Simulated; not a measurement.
# Random diamond-structure alloy of Si and Ge (64 atoms): cost and accuracy of settings, part 3 of 3

One fixed geometry of random diamond-structure alloy of Si and Ge (64 atoms) is solved on a ladder of settings. A setting counts as converged where the r.m.s. difference of forces stays under 1 % of the r.m.s. force.

Kohn-Sham DFT, PBE, PAW (set soft_2), plane waves.

The cell: 33 Si and 31 Ge. The host structure and its lattice constant were typed by rule, without a check against the phase diagram. Only the Γ point is sampled, in a cell whose shortest periodic width is 11 Å.

So far. Step 6 (Cutoff 350 eV): Forces differ from the reference by 0.41 meV/Å r.m.s., 0.72 % of their size, within a tolerance of 1 %; the energy by +6.4 meV/atom and the pressure by +0.030 GPa. Step 7 (Another try, on a changed input): The fault in the input: atoms that overlap (crystal.atoms[54].position = [0.75903364, 0.00089, 0.75421]). The fix is to restore the position.

## 10. Structure statistics

These statistics describe the geometry on which the runs were made.

Density 3.88 g/cm³, 21.27 Å³ an atom.

Pair distribution functions g(r), in bins of 0.1 Å:

| r (Å) | total | Si-Si | Si-Ge | Ge-Ge |
| --- | --- | --- | --- | --- |
| 2.25 | 0.00 | 0.00 | 0.00 | 0.00 |
| 2.35 | 6.09 | 12.30 | 5.63 | 0.00 |
| 2.45 | 5.67 | 0.00 | 5.76 | 11.90 |
| 2.55 | 0.00 | 0.00 | 0.00 | 0.00 |
| 2.65 | 0.00 | 0.00 | 0.00 | 0.00 |
| 2.75 | 0.00 | 0.00 | 0.00 | 0.00 |
| 2.85 | 0.00 | 0.00 | 0.00 | 0.00 |
| 2.95 | 0.00 | 0.00 | 0.00 | 0.00 |
| 3.05 | 0.00 | 0.00 | 0.00 | 0.00 |
| 3.15 | 0.00 | 0.00 | 0.00 | 0.00 |
| 3.25 | 0.00 | 0.00 | 0.00 | 0.00 |
| 3.35 | 0.00 | 0.00 | 0.00 | 0.00 |
| 3.45 | 0.00 | 0.00 | 0.00 | 0.00 |
| 3.55 | 0.00 | 0.00 | 0.00 | 0.00 |
| 3.65 | 0.00 | 0.00 | 0.00 | 0.00 |
| 3.75 | 0.00 | 0.00 | 0.00 | 0.00 |
| 3.85 | 4.72 | 5.31 | 4.94 | 3.60 |
| 3.95 | 8.51 | 6.91 | 9.42 | 8.39 |
| 4.05 | 0.00 | 0.00 | 0.00 | 0.00 |
| 4.15 | 0.00 | 0.00 | 0.00 | 0.00 |
| 4.25 | 0.00 | 0.00 | 0.00 | 0.00 |
| 4.35 | 0.00 | 0.00 | 0.00 | 0.00 |
| 4.45 | 0.00 | 0.00 | 0.00 | 0.00 |
| 4.55 | 5.48 | 5.44 | 5.38 | 5.73 |
| 4.65 | 4.14 | 4.36 | 4.05 | 4.10 |
| 4.75 | 0.00 | 0.00 | 0.00 | 0.00 |
| 4.85 | 0.00 | 0.00 | 0.00 | 0.00 |
| 4.95 | 0.00 | 0.00 | 0.00 | 0.00 |
| 5.05 | 0.00 | 0.00 | 0.00 | 0.00 |
| 5.15 | 0.00 | 0.00 | 0.00 | 0.00 |
| 5.25 | 0.00 | 0.00 | 0.00 | 0.00 |
| 5.35 | 0.00 | 0.00 | 0.00 | 0.00 |
| 5.45 | 0.39 | 0.53 | 0.42 | 0.15 |
| 5.55 | 2.82 | 2.58 | 2.82 | 3.08 |
| 5.65 | 0.10 | 0.13 | 0.13 | 0.00 |
| 5.75 | 0.00 | 0.00 | 0.00 | 0.00 |
| 5.85 | 0.00 | 0.00 | 0.00 | 0.00 |
| 5.95 | 0.76 | 0.50 | 0.80 | 0.95 |
| 6.05 | 4.62 | 4.84 | 4.64 | 4.32 |
| 6.15 | 0.20 | 0.16 | 0.20 | 0.24 |
| 6.25 | 0.00 | 0.00 | 0.00 | 0.00 |
| 6.35 | 0.00 | 0.00 | 0.00 | 0.00 |
| 6.45 | 0.00 | 0.00 | 0.00 | 0.00 |
| 6.55 | 0.00 | 0.00 | 0.00 | 0.00 |

Bonds by pair of elements; cutoffs follow the first minimum of g(r), held within bounds set by covalent radii, and pairs that aren't listed don't count as bonded:

| pair A-B | cutoff (Å) | bonds | mean length (Å) | spread (Å) | shortest (Å) | B about A | A about B |
| --- | --- | --- | --- | --- | --- | --- | --- |
| Si-Si | 2.77 | 35 | 2.37 | 0.006 | 2.35 | 2.12 | 2.12 |
| Si-Ge | 2.83 | 62 | 2.40 | 0.007 | 2.39 | 1.88 | 2 |
| Ge-Ge | 2.83 | 31 | 2.43 | 0.006 | 2.42 | 2 | 2 |

How many atoms have how many bonded neighbours:

| element | mean | 4 |
| --- | --- | --- |
| Ge | 4 | 31 |
| Si | 4 | 33 |

Bond angles (no mean is given where the spread exceeds 20°):

| angle | count | mean (°) | spread (°) |
| --- | --- | --- | --- |
| Ge-Si-Si | 108 | 110 | 0.9 |
| Ge-Ge-Si | 100 | 109 | 0.8 |
| Si-Si-Si | 51 | 110 | 1 |
| Ge-Ge-Ge | 43 | 109 | 0.7 |
| Si-Ge-Si | 43 | 110 | 0.9 |

Rings of the network by King's shortest-path rule, up to 12 atoms, one path for each pair of neighbours; H, halogens, alkali and alkaline-earth atoms are left out, and the last column divides by all other atoms, bonded or not:

| ring size (atoms) | rings | per network atom |
| --- | --- | --- |
| 6 | 128 | 2 |

For some of the pairs, g(r) has its first main peak near 2.38 Å (Si-Si), 2.40 Å (Si-Ge) and 2.43 Å (Ge-Ge). Counting bonds as in the table, all Ge atoms have 4 and all Si atoms have 4 bonded neighbours. The Ge-Si-Si angle averages 110° with a spread of 0.9°. All rings counted have 6 atoms.

Local excerpt of 10 atoms (numbers count through the whole input) about Ge4, which bears the longest force; x, y, z are measured from there.

| atom | x | y | z | distance (Å) | bonds | intrinsic-atomic-orbital charge (e) | Fx | Fy | Fz (eV/Å) |
| --- | --- | --- | --- | --- | --- | --- | --- | --- | --- |
| Ge4 | 0.00 | 0.00 | 0.00 | 0.00 | 4 | -0.04 | 0.021 | -0.168 | -0.016 |
| Si3 | -1.37 | -1.36 | -1.41 | 2.39 | 4 | 0.06 | 0.010 | -0.026 | -0.027 |
| Si15 | 1.39 | -1.38 | 1.39 | 2.40 | 4 | 0.05 | -0.021 | -0.039 | 0.050 |
| Ge21 | 1.40 | 1.43 | -1.39 | 2.44 | 4 | -0.02 | 0.053 | -0.063 | -0.061 |
| Ge25 | -1.40 | 1.42 | 1.40 | 2.44 | 4 | -0.02 | -0.058 | -0.081 | 0.064 |
| Si10 | 0.01 | -2.70 | 2.77 | 3.87 | 4 | 0.07 | 0.061 | 0.004 | -0.078 |
| Ge38 | -2.78 | -2.70 | -0.02 | 3.88 | 4 | -0.07 | -0.033 | 0.062 | -0.086 |
| Si6 | 2.75 | -2.74 | 0.02 | 3.88 | 4 | 0.01 | -0.077 | -0.023 | 0.052 |
| Si2 | 0.00 | -2.72 | -2.77 | 3.88 | 4 | 0.00 | -0.050 | 0.069 | 0.062 |
| Ge16 | 2.74 | 0.05 | 2.77 | 3.90 | 4 | -0.05 | -0.144 | -0.014 | -0.014 |

The column of bonds counts only the pairs Si-Si within 2.77 Å, Si-Ge within 2.83 Å, Ge-Ge within 2.83 Å; other neighbours, such as metal atoms beside each other in a compound, aren't counted, and periodic images can show an atom twice.

## 11. What came out

| Quantity | Value |
| --- | --- |
| free energy per atom | -2408.0795 eV/atom |
| density | 3.878 g/cm³ |
| pressure | 2.899 GPa |
| r.m.s. force component | 0.05693 eV/Å |
| gap (highest filled to lowest empty level) | 0.4241 eV |
| wall time of the 6 DFT runs | 6.7 min |

What this shows: No finished run tests a higher cutoff or a denser k-mesh on its own, so convergence there is open. Of the numerical variants, support functions low (0.34 %) and cutoff 350 eV (0.72 %) stay within 1 % of the reference. Among the changes of functional, dispersion, potentials or spin set against this reference, JTH PAW set (1080 eV) moves the forces most, by 5.5 meV/Å r.m.s. (9.6 %). At 64 atoms the run with support functions low takes roughly 6.7 times the time of plane waves (whose run also made extra analyses, so the like-for-like ratio is larger), in 11 SCF cycles against 8. Differences between support functions and plane waves include what basis error the plane-wave run still has.

Filled and empty levels are parted by 0.424 eV at Γ alone; the mesh holds the band edges only if they fold onto it, so the gap at this level can be narrower or closed, while semilocal functionals tend to narrow gaps against experiment. Counting bonds as in the table, all Ge atoms have 4 and all Si atoms have 4 bonded neighbours.

What to keep in mind: The pressure of 2.9 GPa shows the cell to be compressed for this functional.

Measured cost of this study's runs, whether or not they are used above (Si33Ge31, 64 atoms, k-mesh 1×1×1), all on 4 threads of Arm Neoverse V2, shared host:

| run | level | cutoff | wall time |
| --- | --- | --- | --- |
| SCF and DOS | PBE | 420 eV | 16 s |
| SCF and DOS | PBE+D4 | 420 eV | 15 s |
| SCF and DOS | PBE, low-accuracy support functions | 420 eV | 1.8 min |
| SCF and DOS | PBE | 1080 eV | 66 s |
| SCF and DOS | PBE | 350 eV | 12 s |
| SCF (altered settings) | PBE | 420 eV | 3.1 min |

[Hosts, paths, dates, database ids (printed as entryN), source tags and the programs' standing remarks are cut or masked in the printed files.]
